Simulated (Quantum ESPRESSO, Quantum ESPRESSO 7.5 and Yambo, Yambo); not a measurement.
**A GW chain in Yambo: CdCl2 (1T monolayer)**

Aim: the G0W0 gap of CdCl2 (1T monolayer) on PBE, step by step.

Program: Quantum ESPRESSO 7.5 and Yambo 5.3.0. Level of theory: PBE and many-body steps on it, plane waves. Results are calculated unless marked as measured.

## Step 1: Set-up

The cell holds 3 atoms: 1 Cd and 2 Cl. Cell: a = 3.905 Å, b = 3.905 Å, c = 15.000 Å, α = 90.0°, β = 90.0°, γ = 120.0°. Vacuum lies along c.

The structure was relaxed with PBE. The runs that relaxed it are not among those shown.

## Step 2: Ground state

This step: Quantum ESPRESSO 7.5; DFT, PBE, plane waves, norm-conserving pseudopotentials.

The ground-state density comes first.

Contents of pw.in:

```
&control
  calculation = 'scf'
  prefix = 'x'
  outdir = 'o'
  pseudo_dir = 'pseudo'
/
&system
  ibrav = 0
  nat = 3
  ntyp = 2
  ecutwfc = 94.0
  nbnd = 22
  force_symmorphic = .true.
/
&electrons
  conv_thr = 1e-10
  electron_maxstep = 80
  mixing_beta = 0.5
/
ATOMIC_SPECIES
  Cd 112.41 Cd.upf
  Cl 35.45 Cl.upf
CELL_PARAMETERS angstrom
  3.9047437876 0.0000000001 0.0000000000
  -1.9523718939 3.3816073153 0.0000000000
  0.0000000000 0.0000000000 15.0000000000
ATOMIC_POSITIONS crystal
  Cd 0.0000000000 0.0000000000 0.5000000000
  Cl 0.3333333333 0.6666666667 0.5957661243
  Cl 0.6666666667 0.3333333333 0.4042338757
K_POINTS automatic
  9 9 1 0 0 0
```

On the command line:

```bash
$ OMP_NUM_THREADS=1 mpirun -n 4 pw.x -nk 4 -in pw.in > pw.out
```

What it wrote:

```text
Program PWSCF v.7.5 starts

     This program is part of the open-source Quantum ESPRESSO suite
     for quantum simulation of materials; please cite
         "P. Giannozzi et al., J. Phys.:Condens. Matter 21 395502 (2009);
         "P. Giannozzi et al., J. Phys.:Condens. Matter 29 465901 (2017);
         "P. Giannozzi et al., J. Chem. Phys. 152 154105 (2020);
     in publications or presentations arising from this work. More details at
     Message from routine setup:
     using ibrav=0 with symmetry is DISCOURAGED, use correct ibrav instead

     G-vector sticks info

     bravais-lattice index     =            0
     lattice parameter (alat)  =       7.3789  a.u.
     unit-cell volume          =    1336.6065 (a.u.)^3
     number of atoms/cell      =            3
     number of atomic types    =            2
     number of electrons       =        34.00
     number of Kohn-Sham states=           22
     kinetic-energy cutoff     =      94.0000  Ry
     charge density cutoff     =     376.0000  Ry
     scf convergence threshold =      1.0E-10
     mixing beta               =       0.5000
     number of iterations used =            8  plain     mixing
     Exchange-correlation= PBE
                           (   1   4   3   4   0   0   0)

     celldm(1)=   7.378896  celldm(2)=   0.000000  celldm(3)=   0.000000
     celldm(4)=   0.000000  celldm(5)=   0.000000  celldm(6)=   0.000000

     crystal axes: (cart. coord. in units of alat)
               a(1) = (   1.000000   0.000000   0.000000 )
               a(2) = (  -0.500000   0.866025   0.000000 )
               a(3) = (   0.000000   0.000000   3.841481 )

     reciprocal axes: (cart. coord. in units 2 pi/alat)
               b(1) = (  1.000000  0.577350 -0.000000 )
               b(2) = ( -0.000000  1.154701  0.000000 )
               b(3) = (  0.000000 -0.000000  0.260316 )
     Pseudo is Norm-conserving + core correction, Zval = 20.0
     Generated using ONCVPSP code by D. R. Hamann
     Using radial grid of 1368 points,  6 beta functions with:
     Pseudo is Norm-conserving + core correction, Zval =  7.0
     Generated using ONCVPSP code by D. R. Hamann
     Using radial grid of 1028 points,  6 beta functions with:
     Cd               20.00   112.41000     Cd( 1.00)
     Cl                7.00    35.45000     Cl( 1.00)

     12 Sym. Ops., with inversion, found

   Cartesian axes

     site n.     atom                  positions (alat units)
         1        Cd     tau(   1) = (   0.0000000   0.0000000   1.9207406  )
         2        Cl     tau(   2) = (  -0.0000000   0.5773503   2.2886244  )
         3        Cl     tau(   3) = (   0.5000000   0.2886751   1.5528568  )

     number of k points=    12
                       cart. coord. in units 2pi/alat
        k(    1) = (   0.0000000   0.0000000   0.0000000), wk =   0.0246914
        k(    2) = (  -0.0000000   0.1283001   0.0000000), wk =   0.1481481
        k(    3) = (  -0.0000000   0.2566001   0.0000000), wk =   0.1481481
        k(    4) = (  -0.0000000   0.3849002   0.0000000), wk =   0.1481481
        k(    5) = (  -0.0000000   0.5132002   0.0000000), wk =   0.1481481
        k(    6) = (   0.1111111   0.1924501   0.0000000), wk =   0.1481481
        k(    7) = (   0.1111111   0.3207501   0.0000000), wk =   0.2962963
        k(    8) = (   0.1111111   0.4490502   0.0000000), wk =   0.2962963
        k(    9) = (   0.1111111   0.5773503   0.0000000), wk =   0.1481481
        k(   10) = (   0.2222222   0.3849002   0.0000000), wk =   0.1481481
        k(   11) = (   0.2222222   0.5132002   0.0000000), wk =   0.2962963
        k(   12) = (   0.3333333   0.5773503   0.0000000), wk =   0.0493827

     Dense  grid:   164551 G-vectors     FFT dimensions: (  45,  45, 180)

     Initial potential from superposition of free atoms

     starting charge      33.9997, renormalised to      34.0000
     Starting wfcs are   18 randomized atomic wfcs +    4 random wfcs

     per-process dynamical memory:   112.0 Mb

     Self-consistent Calculation

     iteration #  1     ecut=    94.00 Ry     beta= 0.50

     Threshold (ethr) on eigenvalues was too large:
     Diagonalizing with lowered threshold

     total energy              =    -416.46178943 Ry
     estimated scf accuracy    <       0.15149862 Ry

     iteration #  2     ecut=    94.00 Ry     beta= 0.50

     total energy              =    -416.50068774 Ry
     estimated scf accuracy    <       0.02376174 Ry

     iteration #  3     ecut=    94.00 Ry     beta= 0.50

     total energy              =    -416.50465494 Ry
     estimated scf accuracy    <       0.00174773 Ry

     iteration #  4     ecut=    94.00 Ry     beta= 0.50

     total energy              =    -416.50487360 Ry
     estimated scf accuracy    <       0.00012932 Ry

     iteration #  5     ecut=    94.00 Ry     beta= 0.50

     total energy              =    -416.50489233 Ry
     estimated scf accuracy    <       0.00001040 Ry

     iteration #  6     ecut=    94.00 Ry     beta= 0.50

     total energy              =    -416.50489374 Ry
     estimated scf accuracy    <       0.00000035 Ry

     iteration #  7     ecut=    94.00 Ry     beta= 0.50

     total energy              =    -416.50489390 Ry
     estimated scf accuracy    <       0.00000002 Ry

     iteration #  8     ecut=    94.00 Ry     beta= 0.50

     total energy              =    -416.50489390 Ry
     estimated scf accuracy    <          8.3E-09 Ry

     iteration #  9     ecut=    94.00 Ry     beta= 0.50

     total energy              =    -416.50489390 Ry
     estimated scf accuracy    <          4.0E-10 Ry

     iteration # 10     ecut=    94.00 Ry     beta= 0.50

     total energy              =    -416.50489390 Ry
     estimated scf accuracy    <          5.6E-10 Ry

     iteration # 11     ecut=    94.00 Ry     beta= 0.50

     End of self-consistent calculation

          k = 0.0000 0.0000 0.0000 ( 20595 PWs)   bands (ev):

  -103.6560 -64.7363 -64.7274 -64.7274 -16.9605 -16.4456  -9.9216  -9.9216
    -9.7352  -9.5410  -9.5410  -6.0193  -4.1113  -4.0966  -4.0966  -3.5903
    -3.5903   0.3131   2.6619   4.1260   4.3995   5.8796

          k =-0.0000 0.1283 0.0000 ( 20603 PWs)   bands (ev):

  -103.6560 -64.7363 -64.7275 -64.7274 -16.9145 -16.4442  -9.8999  -9.8867
    -9.7095  -9.5514  -9.5425  -6.0612  -4.3653  -4.1916  -4.0634  -3.8183
    -3.5978   0.6163   3.0400   4.1822   4.5331   5.2010

          k =-0.0000 0.2566 0.0000 ( 20590 PWs)   bands (ev):

  -103.6560 -64.7363 -64.7278 -64.7275 -16.7934 -16.4418  -9.8548  -9.8005
    -9.6394  -9.5726  -9.5325  -6.2079  -4.9254  -4.4316  -4.2850  -3.9303
    -3.6106   1.1541   3.5654   4.4041   4.9248   5.1932

          k =-0.0000 0.3849 0.0000 ( 20584 PWs)   bands (ev):

     [... further k-points ...]

     highest occupied, lowest unoccupied level (ev):    -3.5903    0.3131

!    total energy              =    -416.50489390 Ry
     estimated scf accuracy    <          3.3E-12 Ry

     The total energy is the sum of the following terms:
     one-electron contribution =   -1075.90188561 Ry
     hartree contribution      =     536.95506542 Ry
     xc contribution           =     -66.40526516 Ry
     ewald contribution        =     188.84719145 Ry

     convergence has been achieved in  11 iterations

     XML data file, charge density, pseudopotentials, collected wavefunctions

=------------------------------------------------------------------------------=
   JOB DONE.
=------------------------------------------------------------------------------=
```

Elapsed: 36 s, on 4 MPI ranks of Arm Neoverse V1, shared host; peak memory 0.77 GiB; 2.4 min of CPU time.

Numbers from this step:

| Item | Value |
| --- | --- |
| total energy | -5666.8378 eV |
| gap | 3.903 eV |
| k of the valence top | 0, 0, 0 |
| k of the conduction bottom | 0, 0, 0 |
| least direct gap | 3.903 eV |

The gap is direct, at Γ.

## Step 3: Bands along the symmetry lines

Levels along a band path, at the cheap level, show where the edges lie and whether the meshes to come will hold them.

Contents of pw.in:

```
&control
  calculation = 'bands'
  prefix = 'x'
  outdir = 'o'
  pseudo_dir = 'pseudo'
/
&system
  ibrav = 0
  nat = 3
  ntyp = 2
  ecutwfc = 94.0
  nbnd = 23
  force_symmorphic = .true.
/
&electrons
  conv_thr = 1e-9
  electron_maxstep = 80
  diago_full_acc = .true.
  diago_thr_init = 5e-6
/
ATOMIC_SPECIES
  Cd 112.41 Cd.upf
  Cl 35.45 Cl.upf
CELL_PARAMETERS angstrom
  3.9047437876 0.0000000001 0.0000000000
  -1.9523718939 3.3816073153 0.0000000000
  0.0000000000 0.0000000000 15.0000000000
ATOMIC_POSITIONS crystal
  Cd 0.0000000000 0.0000000000 0.5000000000
  Cl 0.3333333333 0.6666666667 0.5957661243
  Cl 0.6666666667 0.3333333333 0.4042338757
K_POINTS crystal
  25
  0.00000000 0.00000000 0.00000000 1
  0.06250000 0.00000000 0.00000000 1
  0.12500000 0.00000000 0.00000000 1
  0.18750000 0.00000000 0.00000000 1
  0.25000000 0.00000000 0.00000000 1
  0.31250000 0.00000000 0.00000000 1
  0.37500000 0.00000000 0.00000000 1
  0.43750000 0.00000000 0.00000000 1
  0.50000000 0.00000000 0.00000000 1
  0.47916667 0.04166667 0.00000000 1
  0.45833333 0.08333333 0.00000000 1
  0.43750000 0.12500000 0.00000000 1
  0.41666666 0.16666666 0.00000000 1
  0.39583333 0.20833333 0.00000000 1
  0.37500000 0.25000000 0.00000000 1
  0.35416666 0.29166666 0.00000000 1
  0.33333333 0.33333333 0.00000000 1
  0.29166666 0.29166666 0.00000000 1
  0.25000000 0.25000000 0.00000000 1
  0.20833333 0.20833333 0.00000000 1
  0.16666666 0.16666666 0.00000000 1
  0.12500000 0.12500000 0.00000000 1
  0.08333333 0.08333333 0.00000000 1
  0.04166667 0.04166667 0.00000000 1
  0.00000000 0.00000000 0.00000000 1
```

What it wrote:

```text
[banner, memory and clock lines left out]
Program PWSCF v.7.5 starts

     Atomic positions and unit cell read from directory:
     o/x.save/

     Message from routine setup:
     using ibrav=0 with symmetry is DISCOURAGED, use correct ibrav instead

     G-vector sticks info

     bravais-lattice index     =            0
     lattice parameter (alat)  =       7.3789  a.u.
     unit-cell volume          =    1336.6065 (a.u.)^3
     number of atoms/cell      =            3
     number of atomic types    =            2
     number of electrons       =        34.00
     number of Kohn-Sham states=           23
     kinetic-energy cutoff     =      94.0000  Ry
     charge density cutoff     =     376.0000  Ry
     Exchange-correlation= PBE
                           (   1   4   3   4   0   0   0)

     celldm(1)=   7.378896  celldm(2)=   0.000000  celldm(3)=   0.000000
     celldm(4)=   0.000000  celldm(5)=   0.000000  celldm(6)=   0.000000

     crystal axes: (cart. coord. in units of alat)
               a(1) = (   1.000000   0.000000   0.000000 )
               a(2) = (  -0.500000   0.866025   0.000000 )
               a(3) = (   0.000000   0.000000   3.841481 )

     reciprocal axes: (cart. coord. in units 2 pi/alat)
               b(1) = (  1.000000  0.577350 -0.000000 )
               b(2) = ( -0.000000  1.154701  0.000000 )
               b(3) = (  0.000000 -0.000000  0.260316 )
     Pseudo is Norm-conserving + core correction, Zval = 20.0
     Generated using ONCVPSP code by D. R. Hamann
     Using radial grid of 1368 points,  6 beta functions with:
     Pseudo is Norm-conserving + core correction, Zval =  7.0
     Generated using ONCVPSP code by D. R. Hamann
     Using radial grid of 1028 points,  6 beta functions with:
     Cd               20.00   112.41000     Cd( 1.00)
     Cl                7.00    35.45000     Cl( 1.00)

     12 Sym. Ops., with inversion, found

   Cartesian axes

     site n.     atom                  positions (alat units)
         1        Cd     tau(   1) = (   0.0000000   0.0000000   1.9207406  )
         2        Cl     tau(   2) = (  -0.0000000   0.5773503   2.2886244  )
         3        Cl     tau(   3) = (   0.5000000   0.2886751   1.5528568  )

     number of k points=    25
                       cart. coord. in units 2pi/alat
        k(    1) = (   0.0000000   0.0000000   0.0000000), wk =   0.0800000
        k(    2) = (   0.0625000   0.0360844   0.0000000), wk =   0.0800000
        k(    3) = (   0.1250000   0.0721688   0.0000000), wk =   0.0800000
[...]
[... 13 further rows ...]
        k(   24) = (   0.0416667   0.0721688   0.0000000), wk =   0.0800000
        k(   25) = (   0.0000000   0.0000000   0.0000000), wk =   0.0800000

     Dense  grid:   164551 G-vectors     FFT dimensions: (  45,  45, 180)

     The potential is recalculated from file :
     o/x.save/charge-density

     Starting wfcs are   18 randomized atomic wfcs +    5 random wfcs

     Band Structure Calculation

     End of band structure calculation

          k = 0.0000 0.0000 0.0000 ( 20595 PWs)   bands (ev):

  -103.6560 -64.7363 -64.7274 -64.7274 -16.9605 -16.4457  -9.9216  -9.9216
    -9.7352  -9.5411  -9.5411  -6.0193  -4.1113  -4.0966  -4.0966  -3.5903
    -3.5903   0.3131   2.6619   4.1260   4.3995   5.6522   5.6522

          k = 0.0625 0.0361 0.0000 ( 20615 PWs)   bands (ev):

  -103.6560 -64.7363 -64.7275 -64.7274 -16.9456 -16.4452  -9.9144  -9.9104
[...]
-3.5930   0.4175   2.7906   4.1484   4.4420   5.4292   5.7097

          k = 0.1250 0.0722 0.0000 ( 20619 PWs)   bands (ev):

[...]
-3.5993   0.6845   3.1260   4.1907   4.5682   5.1511   5.8635

[...]
k = 0.0417 0.0722 0.0000 ( 20613 PWs)   bands (ev):

[...]
-3.5990   0.4505   2.8319   4.1549   4.4562   5.3803   5.7282

          k = 0.0000 0.0000 0.0000 ( 20595 PWs)   bands (ev):

  -103.6560 -64.7363 -64.7274 -64.7274 -16.9605 -16.4457  -9.9216  -9.9216
    -9.7352  -9.5411  -9.5411  -6.0193  -4.1113  -4.0966  -4.0966  -3.5903
    -3.5903   0.3131   2.6619   4.1260   4.3995   5.6522   5.6522

     XML data file, pseudopotentials, collected wavefunctions
```

It took 25 s on 4 MPI ranks; peak memory 0.57 GiB.

Numbers from this step:

- gap: 3.903 eV
- k of the valence top: 0, 0, 0
- k of the conduction bottom: 0, 0, 0
- least direct gap: 3.903 eV

The gap is 3.903 eV, as in the run before at this level.

The electronic bands at the labelled points (eV, zero at the top of the highest filled band):

| point | band 14 | band 15 | band 16 | band 17 | band 18 | band 19 | band 20 | band 21 |
| --- | --- | --- | --- | --- | --- | --- | --- | --- |
| Γ | -0.51 | -0.51 | 0.00 | 0.00 | 3.90 | 6.25 | 7.72 | 7.99 |
| halfway | -0.91 | -0.79 | -0.31 | -0.02 | 4.84 | 7.16 | 8.18 | 8.65 |
| M | -1.31 | -1.09 | -0.12 | -0.04 | 4.79 | 7.13 | 9.40 | 9.56 |
| halfway | -1.59 | -1.19 | -0.23 | -0.12 | 5.08 | 7.76 | 9.13 | 9.68 |
| K | -1.87 | -1.54 | -0.21 | -0.21 | 5.30 | 8.64 | 8.64 | 9.62 |
| halfway | -1.35 | -0.68 | -0.27 | -0.17 | 5.01 | 7.79 | 7.89 | 8.86 |
| Γ | -0.51 | -0.51 | 0.00 | 0.00 | 3.90 | 6.25 | 7.72 | 7.99 |

## Step 4: Empty states on the mesh, 6×6×1 mesh, 280 bands

The sums over transitions need many empty states on a uniform mesh; this step solves for them.

Contents of pw.in:

```
&control
  calculation = 'nscf'
  prefix = 'x'
  outdir = 'o'
  pseudo_dir = 'pseudo'
/
&system
  ibrav = 0
  nat = 3
  ntyp = 2
  ecutwfc = 94.0
  nbnd = 280
  force_symmorphic = .true.
/
&electrons
  conv_thr = 1e-9
  electron_maxstep = 80
  diago_full_acc = .true.
  diago_thr_init = 5e-6
/
ATOMIC_SPECIES
  Cd 112.41 Cd.upf
  Cl 35.45 Cl.upf
CELL_PARAMETERS angstrom
  3.9047437876 0.0000000001 0.0000000000
  -1.9523718939 3.3816073153 0.0000000000
  0.0000000000 0.0000000000 15.0000000000
ATOMIC_POSITIONS crystal
  Cd 0.0000000000 0.0000000000 0.5000000000
  Cl 0.3333333333 0.6666666667 0.5957661243
  Cl 0.6666666667 0.3333333333 0.4042338757
K_POINTS automatic
  6 6 1 0 0 0
```

What it wrote:

```text
[banner, memory and clock lines left out]
Program PWSCF v.7.5 starts

     Atomic positions and unit cell read from directory:
     o/x.save/

     Message from routine setup:
     using ibrav=0 with symmetry is DISCOURAGED, use correct ibrav instead

     G-vector sticks info

     bravais-lattice index     =            0
     lattice parameter (alat)  =       7.3789  a.u.
     unit-cell volume          =    1336.6065 (a.u.)^3
     number of atoms/cell      =            3
     number of atomic types    =            2
     number of electrons       =        34.00
     number of Kohn-Sham states=          280
     kinetic-energy cutoff     =      94.0000  Ry
     charge density cutoff     =     376.0000  Ry
     Exchange-correlation= PBE
                           (   1   4   3   4   0   0   0)

     celldm(1)=   7.378896  celldm(2)=   0.000000  celldm(3)=   0.000000
     celldm(4)=   0.000000  celldm(5)=   0.000000  celldm(6)=   0.000000

     crystal axes: (cart. coord. in units of alat)
               a(1) = (   1.000000   0.000000   0.000000 )
               a(2) = (  -0.500000   0.866025   0.000000 )
               a(3) = (   0.000000   0.000000   3.841481 )

     reciprocal axes: (cart. coord. in units 2 pi/alat)
               b(1) = (  1.000000  0.577350 -0.000000 )
               b(2) = ( -0.000000  1.154701  0.000000 )
               b(3) = (  0.000000 -0.000000  0.260316 )
     Pseudo is Norm-conserving + core correction, Zval = 20.0
     Generated using ONCVPSP code by D. R. Hamann
     Using radial grid of 1368 points,  6 beta functions with:
     Pseudo is Norm-conserving + core correction, Zval =  7.0
     Generated using ONCVPSP code by D. R. Hamann
     Using radial grid of 1028 points,  6 beta functions with:
     Cd               20.00   112.41000     Cd( 1.00)
     Cl                7.00    35.45000     Cl( 1.00)

     12 Sym. Ops., with inversion, found

   Cartesian axes

     site n.     atom                  positions (alat units)
         1        Cd     tau(   1) = (   0.0000000   0.0000000   1.9207406  )
         2        Cl     tau(   2) = (  -0.0000000   0.5773503   2.2886244  )
         3        Cl     tau(   3) = (   0.5000000   0.2886751   1.5528568  )

     number of k points=     7
                       cart. coord. in units 2pi/alat
        k(    1) = (   0.0000000   0.0000000   0.0000000), wk =   0.0555556
        k(    2) = (  -0.0000000   0.1924501   0.0000000), wk =   0.3333333
        k(    3) = (  -0.0000000   0.3849002   0.0000000), wk =   0.3333333
        k(    4) = (   0.0000000  -0.5773503   0.0000000), wk =   0.1666667
        k(    5) = (   0.1666667   0.2886751   0.0000000), wk =   0.3333333
        k(    6) = (   0.1666667   0.4811252   0.0000000), wk =   0.6666667
        k(    7) = (   0.3333333   0.5773503   0.0000000), wk =   0.1111111

     Dense  grid:   164551 G-vectors     FFT dimensions: (  45,  45, 180)

     The potential is recalculated from file :
     o/x.save/charge-density

     Starting wfcs are   18 randomized atomic wfcs +  262 random wfcs

     Band Structure Calculation

     End of band structure calculation

          k = 0.0000 0.0000 0.0000 ( 20595 PWs)   bands (ev):

  -103.6560 -64.7363 -64.7274 -64.7274 -16.9605 -16.4457  -9.9216  -9.9216
    -9.7352  -9.5411  -9.5411  -6.0193  -4.1113  -4.0966  -4.0966  -3.5903
    -3.5903   0.3131   2.6619   4.1260   4.3995   5.6522   5.6522   5.8810
[...]
[... 23 further rows ...]
[...]
k =-0.0000 0.1925 0.0000 ( 20610 PWs)   bands (ev):

[...]
[... 23 further rows ...]
[...]
k =-0.0000 0.3849 0.0000 ( 20584 PWs)   bands (ev):

[...]
[... 23 further rows ...]
    66.5505  66.5572  66.9206  67.1131  67.1269  67.5660  67.5956  67.6653
    68.0042  68.0346  68.3075  68.5488  68.6272  68.9021  68.9467  68.9663

          k = 0.0000-0.5774 0.0000 ( 20568 PWs)   bands (ev):

     [... further k-points ...]

     highest occupied, lowest unoccupied level (ev):    -3.5903    0.3131

     XML data file, pseudopotentials, collected wavefunctions
```

Run time: 3 min. Hardware: 4 MPI ranks; peak memory 2.2 GiB; 12 min of CPU time.

This step gave:

| Property | Result |
| --- | --- |
| gap | 3.903 eV |
| k of the valence top | 0, 0, 0 |
| k of the conduction bottom | 0, 0, 0 |
| least direct gap | 3.903 eV |
| k points computed | 7 |
| lowest point of the top converged band, above the valence top | 70.5455 eV |

On this mesh the gap is 3.903 eV.

(Part 1 of 2 ends here.)

[Paths, hosts, dates, memory and timing lines, banners, echoed tables and standing remarks are left out of the program output.]

[Logs are printed without paths, hosts, clocks, repeated set-up lines and the standing remarks that a program may print on its own settings, such as how far it seeks lower states.]

[Runs of the session that timed out or met a known fault of the program may be left out.]

[Hosts, paths, dates, database ids (printed as entryN), source tags and the programs' standing remarks are cut or masked in the printed files.]
